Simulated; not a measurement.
# Converging the field response of a CsPbCl3 (001), CsCl faces film

Aim: a convergence study of the equivalent conductor thickness of a CsPbCl3 (001), CsCl faces film, with the cost of each setting.

Method: plane-wave DFT, PBE, built-in PAW, in the first sound run; inputs show where later runs differ.

## (1) The structure

The cell holds 12 atoms: 3 Cs, 7 Cl and 2 Pb. Its edges and angles: a = 5.610 Å, b = 5.610 Å, c = 29.220 Å, α = 90.0°, β = 90.0°, γ = 90.0°. It derives from CsPbCl3 (perovskite CsPbCl3). Vacuum lies along c.

## (2) Single point, setting first choice

The first choice: the default cutoff of 420 eV, a 6×6×1 mesh, 18 Å of vacuum, 0.1 V/Å and a tight threshold. Each later run changes one input against this one; other functionals and files bring their own cutoffs.

Contents of input.yaml:

```yaml
crystal:
  lattice:
    - [5.61, 0.0, 0.0]
    - [0.0, 5.61, 0.0]
    - [0.0, 0.0, 29.22]
  atoms:
    - { symbol: Cs, position: [0.0, 0.0, 0.3080082136] }
    - { symbol: Cl, position: [0.5, 0.5, 0.3080082136] }
    - { symbol: Pb, position: [0.5, 0.5, 0.4040041068] }
    - { symbol: Cl, position: [0.0, 0.5, 0.4040041068] }
    - { symbol: Cl, position: [0.5, 0.0, 0.4040041068] }
    - { symbol: Cs, position: [0.0, 0.0, 0.5] }
    - { symbol: Cl, position: [0.5, 0.5, 0.5] }
    - { symbol: Pb, position: [0.5, 0.5, 0.5959958932] }
    - { symbol: Cl, position: [0.0, 0.5, 0.5959958932] }
    - { symbol: Cl, position: [0.5, 0.0, 0.5959958932] }
    - { symbol: Cs, position: [0.0, 0.0, 0.6919917864] }
    - { symbol: Cl, position: [0.5, 0.5, 0.6919917864] }
kpoints:
  mp_grid: { grid: [6, 6, 1] }
hamiltonian:
  xc: pbe
scf:
  occupations: { method: fixed }
  convergence: { dr2_threshold: 1.0e-10 }
efield:
  axis: 3
  dipole_correction: true
  ramp_position: 0.97
  ramp_width: 0.06
  amplitude: 0.1
output:
  write_potential: true
  write_density: true
  volumetric_format: npy
```

Run with:

```sh
> dft run input.yaml --threads 4 --pin off --max-ram 6144MiB --backend cpu --events-out ev --progress --plain --runs-dir out
```

Numbers of over 12 decimals in the logs are rounded to 6 here.

Log:

```text
Engine: dft, aarch64-unknown-linux-gnu
Pseudopotentials: kind: paw
Pseudopotential: Cs, paw, valence charge 9, recommended cutoff 420 eV (normal), Cs.paw
Pseudopotential: Cl, paw, valence charge 7, recommended cutoff 420 eV (normal), Cl.paw
Pseudopotential: Pb, paw, valence charge 14, recommended cutoff 420 eV (normal), Pb.paw
Functional definition: PBE
  parameter kappa = 0.804
  parameter beta = 0.066725
  exchange = pbe_x(kappa = kappa, mu = beta*pi^2/3)
  correlation = pbe_c(beta = beta)
Crystal: 12 atoms, lattice volume = 919.615 Å³
Basis set: ecut = 420 eV, 18005 PW (Γ)
Bands: 64, of which v1, the nominal top of the filled ones, is band 52 counted from 1 (51 counted from 0)
Symmetry: 8 space group operations
k-points: 10 of 36
Non-local potential: Cs, projectors of the file, l = 0: 3, l = 1: 2, l = 2: 2, l = 3: 2
Non-local potential: Cl, projectors of the file, l = 0: 2, l = 1: 2, l = 2: 2
Non-local potential: Pb, projectors of the file, l = 0: 2, l = 1: 2, l = 2: 2, l = 3: 2
PAW form: soft (Blöchl's): semilocal exchange-correlation on the pseudo side does not see the compensation charge
PAW one-centre angular grid: Cs, 194 points (default); XC on 64 Gauss nodes
PAW one-centre angular grid: Cl, 110 points (default); XC on 64 Gauss nodes
PAW one-centre angular grid: Pb, 590 points (default); XC on 64 Gauss nodes
Initial density: superposition of atomic densities (neutral atoms: chi_scale 0, normalization atom, screened)
Initial wavefunctions: pseudopotential atomic-orbital guess
Functional: x = pbe(κ = 0.804, μ = 0.219515), c = pbe(β = 0.066725)
SCF iter   1: F=—  HF=-48403.138935 eV  |F-HF|=—  |Δ(HF+E_count)|=         —  Δρ=1.85e-2  dr2=8.02e0  ethr=3.10e-3  p=0.247 e·Å  D=4.86e-2 V/Å  ΔV_dip=-1.42 eV  dr2_dipole=4.87e-3  V_vac-E_F(+/−)=7.05/5.78 eV  ⟨swp⟩=5.0  Hψ=2432  notcnv=0  defer=77
efield: sawtooth ramp at fractional position 0.9700 (set: `efield.ramp_position`, or a place that a band, a saddle search or an elastic batch's reference lends), width 0.0600; the density the first Hamiltonian is built on has a dipole p = 0.247 e·Å; the dipole correction subtracts the counter field D = 4.86e-2 V/Å, which shifts the + side's vacuum level by -1.42 eV against the − side's; the planar-averaged density in the ramp window peaks in size at 1.5e-7 e/Å³
preconditioner: auto → Resta (q_TF=auto, 1.897 Å⁻¹)  ε∞=1.9  [insulator: Δε(μ)=2.819 eV  Ē_g=13.052 eV  n_scr=112 (ndim 8)  ℏωp=12.1 eV  f_vac=0.479  ε∞_Penn≈1.9  vacuum switching on, ρ_ref=1.2e-2 e/Å³]
SCF iter   2: F=—  HF=-48400.403339 eV  |F-HF|=—  |Δ(HF+E_count)|=    2.74e0  Δρ=6.51e-3  dr2=5.95e-1  ethr=3.10e-3  p=0.177 e·Å  D=3.48e-2 V/Å  ΔV_dip=-1.02 eV  dr2_dipole=7.28e-5  V_vac-E_F(+/−)=5.44/3.77 eV  ⟨swp⟩=3.0  Hψ=1229  notcnv=0  defer=87  κ⁻¹=1.0e0(r=1)
SCF iter   3: F=—  HF=-48400.303819 eV  |F-HF|=—  |Δ(HF+E_count)|=   9.95e-2  Δρ=3.47e-3  dr2=1.27e-1  ethr=5.72e-4  p=0.184 e·Å  D=3.63e-2 V/Å  ΔV_dip=-1.06 eV  dr2_dipole=9.69e-5  V_vac-E_F(+/−)=4.69/3.06 eV  ⟨swp⟩=3.5  Hψ=974  notcnv=0  defer=95  κ⁻¹=2.1e-2(r=2)
SCF iter   4: F=—  HF=-48400.300614 eV  |F-HF|=—  |Δ(HF+E_count)|=   3.20e-3  Δρ=5.98e-4  dr2=2.94e-3  ethr=1.22e-4  p=0.166 e·Å  D=3.27e-2 V/Å  ΔV_dip=-0.96 eV  dr2_dipole=1.27e-4  V_vac-E_F(+/−)=4.29/2.56 eV  ⟨swp⟩=3.5  Hψ=943  notcnv=0  defer=100  κ⁻¹=1.6e-3(r=3)
SCF iter   5: F=—  HF=-48400.302064 eV  |F-HF|=—  |Δ(HF+E_count)|=   1.45e-3  Δρ=2.78e-4  dr2=4.81e-4  ethr=2.83e-6  p=0.176 e·Å  D=3.47e-2 V/Å  ΔV_dip=-1.01 eV  dr2_dipole=7.59e-6  V_vac-E_F(+/−)=4.24/2.57 eV  ⟨swp⟩=3.1  Hψ=1321  notcnv=0  defer=100  κ⁻¹=2.1e-4(r=4)
SCF iter   6: F=—  HF=-48400.302545 eV  |F-HF|=—  |Δ(HF+E_count)|=   4.81e-4  Δρ=7.79e-5  dr2=3.37e-5  ethr=4.62e-7  p=0.174 e·Å  D=3.43e-2 V/Å  ΔV_dip=-1.00 eV  dr2_dipole=4.11e-7  V_vac-E_F(+/−)=4.25/2.57 eV  ⟨swp⟩=3.2  Hψ=978  notcnv=0  defer=100  κ⁻¹=1.5e-5(r=5)
SCF iter   7: F=—  HF=-48400.302592 eV  |F-HF|=—  |Δ(HF+E_count)|=   4.66e-5  Δρ=1.81e-5  dr2=2.04e-6  ethr=3.24e-8  p=0.175 e·Å  D=3.44e-2 V/Å  ΔV_dip=-1.01 eV  dr2_dipole=2.84e-8  V_vac-E_F(+/−)=4.25/2.57 eV  ⟨swp⟩=2.5  Hψ=1062  notcnv=0  defer=93  κ⁻¹=1.5e-6(r=6)
SCF iter   8: F=—  HF=-48400.302265 eV  |F-HF|=—  |Δ(HF+E_count)|=   3.27e-4  Δρ=6.62e-6  dr2=2.74e-7  ethr=1.96e-9  p=0.175 e·Å  D=3.44e-2 V/Å  ΔV_dip=-1.01 eV  dr2_dipole=5.38e-10  V_vac-E_F(+/−)=4.26/2.57 eV  ⟨swp⟩=2.0  Hψ=1027  notcnv=0  defer=85  κ⁻¹=1.1e-7(r=7)
SCF iter   9: F=—  HF=-48400.302265 eV  |F-HF|=—  |Δ(HF+E_count)|=   5.28e-7  Δρ=1.83e-6  dr2=2.58e-8  ethr=2.64e-10  p=0.175 e·Å  D=3.44e-2 V/Å  ΔV_dip=-1.01 eV  dr2_dipole=3.89e-11  V_vac-E_F(+/−)=4.26/2.57 eV  ⟨swp⟩=2.0  Hψ=1071  notcnv=0  defer=85  κ⁻¹=7.8e-9(r=8)
SCF iter  10: F=—  HF=-48400.302266 eV  |F-HF|=—  |Δ(HF+E_count)|=   4.96e-8  Δρ=5.84e-7  dr2=2.90e-9  ethr=2.48e-11  p=0.175 e·Å  D=3.44e-2 V/Å  ΔV_dip=-1.01 eV  dr2_dipole=5.77e-12  V_vac-E_F(+/−)=4.26/2.57 eV  ⟨swp⟩=2.0  Hψ=942  notcnv=0  defer=85  κ⁻¹=5.3e-8(r=8)
SCF iter  11: F=—  HF=-48400.302266 eV  |F-HF|=—  |Δ(HF+E_count)|=   2.25e-9  Δρ=1.92e-7  dr2=2.35e-10  ethr=2.79e-12  p=0.175 e·Å  D=3.44e-2 V/Å  ΔV_dip=-1.01 eV  dr2_dipole=1.50e-13  V_vac-E_F(+/−)=4.26/2.57 eV  ⟨swp⟩=2.3  Hψ=942  notcnv=0  defer=85  κ⁻¹=6.9e-9(r=8)
SCF iter  12: F=-48400.302266 eV  HF=-48400.302266 eV  |F-HF|=1.46e-11  |Δ(HF+E_count)|=  3.93e-10  Δρ=5.82e-8  dr2=2.01e-11  ethr=1.00e-12  p=0.175 e·Å  D=3.44e-2 V/Å  ΔV_dip=-1.01 eV  dr2_dipole=6.97e-15  V_vac-E_F(+/−)=4.26/2.57 eV  ⟨swp⟩=21.3  Hψ=3947  notcnv=0
SCF 1 converged in 12 iterations: F = -48400.302266 eV  dr2 = 2.01e-11
  greatest PAW one-centre occupation: 0.983 electrons in one spin orbital (limit 2), on the Pb atom at site 2 (counted from 0), in its partial waves of l = 2
WARN: The output density's exchange-correlation potential varies sharply where the density is thin. Do not read a vacuum level from v_tot or v_xc, or from such a field of the output density. On a cell that repeats whose density bears no net charge and no dipole along the vacuum's axis use v_es (v_loc + v_h of the components); under efield.dipole_correction with no amplitude use v_es + v_field, which holds any externa [...]
SCF converged after 12 iterations
Stability not checked: this state was not tested for a lower state beside it, because the mixer in use, unlike msr1, does not test its closes by its own steps (another_mixer; see scf.mixing.algorithm and scf.lower_state_search)
Free energy (F): -48400.302266 eV
Harris-Foulkes:  -48400.302266 eV  (|F-HF|=1.46e-11)
Internal energy: -48400.302266 eV  (E = F + TS)
E sigma→0 (E₀):  -48400.302266 eV
Fermi energy:    0.055598 eV
Dipole field:    D = 0.034413 V/Å  (p = 0.174893 e·Å, saw-weighted, corrected)
Work function:   not extracted (applied field tilts the vacuum); planar V_es + V_field profile in the machine report
Levels:          The Fermi level and band energies are counted from a zero that moves with the ramp; work functions are not
--- Per-component energies (eV) ---
  E_band       = -947.423569
  E_kinetic    = 2128.423468
  E_local      = -52453.805505  (includes V_loc(G=0)·N_el)
  E_nonlocal   = 989.819723
  E_hartree    = 25294.011360
  E_xc         = -1718.174559
  E_vxc        = -1502.287399  (∫ρ·V_xc dr)
  E_paw        = -40619.244967  (= ΣΔE_a)
  E_vpaw       = -697.585853  (= ΣTr[D̂ρ^β])
  E_aug_tail   = 0.000725  (compensation charges beyond the density's cutoff)
  E_efield     = -0.014480  (sawtooth field / dipole correction)
  E_vefield    = -0.011471  (∫n·V_field dr)
  E_ewald      = 17978.681969
  E_smearing   = -0.000000  (= −TS)
  E_closure    = -0.000000  (closes the sum)
  Σ components = -48400.302266   (vs F -48400.302266, Δ=0.00e0)
--- Band table (eV; the first three rows and the last of 10) ---
  k-point 0: bands = [... 48 lower, -2.1112, -2.0304, -2.0304, -1.5338, 2.2857, 2.8650, 3.2750, 3.8408, ... 8 higher]
  k-point 1: bands = [... 48 lower, -2.1224, -2.0520, -1.9719, -1.4536, 2.4324, 3.0262, 3.4327, 3.8861, ... 8 higher]
  k-point 2: bands = [... 48 lower, -2.0947, -1.9841, -1.7189, -1.1241, 2.8191, 3.3982, 3.7042, 3.7319, ... 8 higher]
  k-point 9: bands = [... 48 lower, -1.9262, -1.9262, -0.4375, 0.0556, 2.3130, 2.3130, 2.6401, 2.6401, ... 8 higher]
```

Wall time 27 s (4 threads of Arm Neoverse V1, shared host); peak memory 1.8 GiB.

This step gave:

- gap on the k-mesh: 2.230 eV
- dipole along the normal: 0.1749 e·Å
- equivalent conductor thickness p/(ε₀AE): 10.06 Å

Running mean over 5.61 Å of the planar mean, with the applied field; the ramp of the sawtooth is left out. Electron's electrostatic potential energy less the highest filled level against z:

```csv
z (Å),electron's electrostatic potential energy less the highest filled level (eV)
4,2.88
5,2.93
6,2.34
7,1.38
8,1.29
9,0.106
10,-1.08
11,-1.02
12,-0.920
13,-0.857
14,-0.814
15,-0.785
16,-0.770
17,-0.773
18,-0.808
19,-0.848
20,0.0109
21,1.63
22,1.87
23,2.78
24,3.78
25,3.98
26,4.06
```

The dipole corresponds to a conductor 10.056 Å thick.

## (3) Single point, box 29.2 Å

Edit input.yaml of step 2 so:

```diff
@@ -31,2 +31,4 @@
   amplitude: 0.1
+basis:
+  ecutwfc: "250 eV"
 output:
```

Log:

```text
Warning: basis.ecutwfc = 250 eV is below the records' recommended 420 eV, and the density's cutoff is lower with it unless basis.ecutrho_ratio is high enough to keep the records' density cutoff: compare with a run at a higher cutoff
[...]
Crystal: 12 atoms, lattice volume = 919.615 Å³
Basis set: ecut = 250 eV, 8235 PW (Γ)
[...]
k-point 0: bands = [... 48 lower, -2.1100, -2.0242, -2.0242, -1.5410, 2.2778, 2.8649, 3.1938, 3.8398, ... 8 higher]
  k-point 1: bands = [... 48 lower, -2.1199, -2.0456, -1.9683, -1.4632, 2.4242, 3.0266, 3.3489, 3.9035, ... 8 higher]
  k-point 2: bands = [... 48 lower, -2.0887, -1.9796, -1.7270, -1.1391, 2.8119, 3.4040, 3.7095, 3.7362, ... 8 higher]
  k-point 9: bands = [... 48 lower, -1.9211, -1.9211, -0.4619, 0.0291, 2.3420, 2.3420, 2.6701, 2.6701, ... 8 higher]
[key lines of the parts left out:]
SCF converged after 12 iterations
Free energy (F): -48398.588243 eV
Fermi energy:    0.029058 eV
Dipole field:    D = 0.034335 V/Å  (p = 0.174496 e·Å, saw-weighted, corrected)
```

Run time: 12 s. Hardware: 4 threads; peak memory 0.98 GiB.

The dipole corresponds to a conductor 10.033 Å thick, -0.23 % from the first choice, at 0.46 times its CPU time.

## (4) Run, box 29.2 Å

Edit input.yaml of step 3 so:

```diff
@@ -32,3 +32,3 @@
 basis:
-  ecutwfc: "250 eV"
+  ecutwfc: "330 eV"
 output:
```

Log:

```text
[...]
Crystal: 12 atoms, lattice volume = 919.615 Å³
Basis set: ecut = 330 eV, 12547 PW (Γ)
Bands: 64, of which v1, the nominal top of the filled ones, is band 52 counted from 1 (51 counted from 0)
Symmetry: 8 space group operations
k-points: 10 of 36
[...]
k-point 0: bands = [... 48 lower, -2.1108, -2.0300, -2.0300, -1.5336, 2.2858, 2.8656, 3.2658, 3.8403, ... 8 higher]
  k-point 1: bands = [... 48 lower, -2.1221, -2.0516, -1.9715, -1.4535, 2.4325, 3.0267, 3.4229, 3.8867, ... 8 higher]
  k-point 2: bands = [... 48 lower, -2.0943, -1.9838, -1.7187, -1.1239, 2.8192, 3.3989, 3.7048, 3.7302, ... 8 higher]
  k-point 9: bands = [... 48 lower, -1.9260, -1.9260, -0.4376, 0.0555, 2.3139, 2.3139, 2.6411, 2.6411, ... 8 higher]
[key lines of the parts left out:]
SCF converged after 12 iterations
Free energy (F): -48400.267236 eV
Fermi energy:    0.055478 eV
Dipole field:    D = 0.034411 V/Å  (p = 0.174882 e·Å, saw-weighted, corrected)
```

The job ended after 19 s (4 threads; peak memory 1.3 GiB).

The dipole corresponds to a conductor 10.055 Å thick, -0.01 % from the first choice, at 0.71 times its CPU time.

## (5) Run, box 29.2 Å (run 2)

Edit input.yaml of step 4 so:

```diff
@@ -32,3 +32,3 @@
 basis:
-  ecutwfc: "330 eV"
+  ecutwfc: "600 eV"
 output:
```

Log:

```text
[...]
Crystal: 12 atoms, lattice volume = 919.615 Å³
Basis set: ecut = 600 eV, 30717 PW (Γ)
Bands: 64, of which v1, the nominal top of the filled ones, is band 52 counted from 1 (51 counted from 0)
Symmetry: 8 space group operations
k-points: 10 of 36
[...]
k-point 0: bands = [... 48 lower, -2.1112, -2.0304, -2.0304, -1.5339, 2.2865, 2.8653, 3.2864, 3.8420, ... 8 higher]
  k-point 1: bands = [... 48 lower, -2.1224, -2.0520, -1.9719, -1.4537, 2.4332, 3.0264, 3.4447, 3.8862, ... 8 higher]
  k-point 2: bands = [... 48 lower, -2.0947, -1.9840, -1.7190, -1.1241, 2.8199, 3.3985, 3.7043, 3.7345, ... 8 higher]
  k-point 9: bands = [... 48 lower, -1.9262, -1.9262, -0.4376, 0.0555, 2.3131, 2.3131, 2.6402, 2.6402, ... 8 higher]
[key lines of the parts left out:]
SCF converged after 12 iterations
Free energy (F): -48400.304732 eV
Fermi energy:    0.055518 eV
Dipole field:    D = 0.034413 V/Å  (p = 0.174891 e·Å, saw-weighted, corrected)
```

Elapsed: 47 s, on 4 threads; peak memory 2.8 GiB; 3.1 min of CPU time.

The dipole corresponds to a conductor 10.055 Å thick, -0.00 % from the first choice, at 1.8 times its CPU time.

## (6) Single point, box 29.2 Å (run 2)

Edit input.yaml of step 5 so:

```diff
@@ -19,3 +19,3 @@
 kpoints:
-  mp_grid: { grid: [6, 6, 1] }
+  mp_grid: { grid: [1, 1, 1] }
 hamiltonian:
@@ -31,4 +31,2 @@
   amplitude: 0.1
-basis:
-  ecutwfc: "600 eV"
 output:
```

Log:

```text
[...]
Crystal: 12 atoms, lattice volume = 919.615 Å³
Basis set: ecut = 420 eV, 18005 PW (Γ)
Bands: 64, of which v1, the nominal top of the filled ones, is band 52 counted from 1 (51 counted from 0)
Symmetry: 8 space group operations
k-points: 1
[...]
Internal energy: -48404.905743 eV  (E = F + TS)
E sigma→0 (E₀):  -48404.905743 eV
Fermi energy:    -1.276245 eV
Dipole field:    D = 0.034112 V/Å  (p = 0.173361 e·Å, saw-weighted, corrected)
Work function:   not extracted (applied field tilts the vacuum); planar V_es + V_field profile in the machine report
[...]
--- Band table (eV) ---
  k-point 0: bands = [... 48 lower, -1.9575, -1.7426, -1.7426, -1.2762, 2.2794, 2.8738, 3.2881, 3.8126, ... 8 higher]
[key lines of the parts left out:]
SCF converged after 11 iterations
Free energy (F): -48404.905743 eV
```

Wall time 2.3 s (4 threads); peak memory 0.66 GiB.

The dipole corresponds to a conductor 9.968 Å thick, -0.88 % from the first choice, at 0.076 times its CPU time.

## (7) Single point, box 29.2 Å (run 3)

Edit input.yaml of step 6 so:

```diff
@@ -19,3 +19,3 @@
 kpoints:
-  mp_grid: { grid: [1, 1, 1] }
+  mp_grid: { grid: [2, 2, 1] }
 hamiltonian:
```

Log:

```text
[...]
Crystal: 12 atoms, lattice volume = 919.615 Å³
Basis set: ecut = 420 eV, 18005 PW (Γ)
Bands: 64, of which v1, the nominal top of the filled ones, is band 52 counted from 1 (51 counted from 0)
Symmetry: 8 space group operations
k-points: 3 of 4
[...]
--- Band table (eV) ---
  k-point 0: bands = [... 48 lower, -2.0984, -2.0461, -2.0461, -1.5590, 2.2875, 2.8601, 3.2764, 3.8457, ... 8 higher]
  k-point 1: bands = [... 48 lower, -2.1322, -1.9221, -1.2269, -0.7260, 2.8824, 3.1695, 3.3152, 3.3349, ... 8 higher]
  k-point 2: bands = [... 48 lower, -1.9114, -1.8637, -0.3911, 0.0816, 2.3028, 2.3028, 2.6263, 2.6263, ... 8 higher]
[key lines of the parts left out:]
SCF converged after 12 iterations
Free energy (F): -48399.562249 eV
Fermi energy:    0.081585 eV
Dipole field:    D = 0.034752 V/Å  (p = 0.176615 e·Å, saw-weighted, corrected)
```

It took 5 s on 4 threads; peak memory 1.3 GiB.

The dipole corresponds to a conductor 10.155 Å thick, +0.98 % from the first choice, at 0.18 times its CPU time.

## (8) Single point, box 29.2 Å (run 4)

Edit input.yaml of step 7 so:

```diff
@@ -19,3 +19,3 @@
 kpoints:
-  mp_grid: { grid: [2, 2, 1] }
+  mp_grid: { grid: [3, 3, 1] }
 hamiltonian:
```

Log:

```text
[...]
Crystal: 12 atoms, lattice volume = 919.615 Å³
Basis set: ecut = 420 eV, 18005 PW (Γ)
Bands: 64, of which v1, the nominal top of the filled ones, is band 52 counted from 1 (51 counted from 0)
Symmetry: 8 space group operations
k-points: 3 of 9
[...]
--- Band table (eV) ---
  k-point 0: bands = [... 48 lower, -2.1136, -2.0260, -2.0260, -1.5275, 2.2851, 2.8661, 3.2746, 3.8395, ... 8 higher]
  k-point 1: bands = [... 48 lower, -2.0903, -1.9883, -1.7263, -1.1231, 2.8189, 3.4006, 3.7041, 3.7353, ... 8 higher]
  k-point 2: bands = [... 48 lower, -2.0077, -1.9479, -1.2878, -0.7353, 3.0735, 3.1951, 3.3017, 3.4406, ... 8 higher]
[key lines of the parts left out:]
SCF converged after 12 iterations
Free energy (F): -48400.427504 eV
Fermi energy:    -0.735260 eV
Dipole field:    D = 0.034334 V/Å  (p = 0.174491 e·Å, saw-weighted, corrected)
```

Wall time 8.7 s (4 threads); peak memory 1.2 GiB; 34 s of CPU time.

The dipole corresponds to a conductor 10.032 Å thick, -0.23 % from the first choice, at 0.32 times its CPU time.

## (9) Run, box 29.2 Å (run 3)

Edit input.yaml of step 8 so:

```diff
@@ -19,3 +19,3 @@
 kpoints:
-  mp_grid: { grid: [3, 3, 1] }
+  mp_grid: { grid: [12, 12, 1] }
 hamiltonian:
```

Log:

```text
[...]
Crystal: 12 atoms, lattice volume = 919.615 Å³
Basis set: ecut = 420 eV, 18005 PW (Γ)
Bands: 64, of which v1, the nominal top of the filled ones, is band 52 counted from 1 (51 counted from 0)
Symmetry: 8 space group operations
k-points: 28 of 144
[...]
k-point 0: bands = [... 48 lower, -2.1113, -2.0302, -2.0302, -1.5336, 2.2857, 2.8650, 3.2750, 3.8408, ... 8 higher]
  k-point 1: bands = [... 48 lower, -2.1232, -2.0361, -2.0107, -1.5150, 2.3234, 2.9072, 3.3157, 3.8614, ... 8 higher]
  k-point 2: bands = [... 48 lower, -2.1225, -2.0518, -1.9719, -1.4535, 2.4324, 3.0262, 3.4326, 3.8862, ... 8 higher]
  k-point 27: bands = [... 48 lower, -1.9264, -1.9264, -0.4379, 0.0554, 2.3132, 2.3132, 2.6403, 2.6403, ... 8 higher]
[key lines of the parts left out:]
SCF converged after 12 iterations
Free energy (F): -48400.304460 eV
Fermi energy:    0.055377 eV
Dipole field:    D = 0.034411 V/Å  (p = 0.174882 e·Å, saw-weighted, corrected)
```

Elapsed: 84 s, on 4 threads; peak memory 2.5 GiB; 5.4 min of CPU time.

The dipole corresponds to a conductor 10.055 Å thick, -0.01 % from the first choice, at 3.1 times its CPU time.

[end of part 1 of 3]

[Logs are printed without paths, hosts, clocks, repeated set-up lines and the standing remarks that a program may print on its own settings, such as how far it seeks lower states.]

[Hosts, paths, dates, database ids (printed as entryN), source tags and the programs' standing remarks are cut or masked in the printed files.]

[Maps of the electrostatic potential energy from the program leave out the sawtooth potential of an applied field or a dipole correction, so their vacuum need not be flat; planar profiles and work functions include it.]
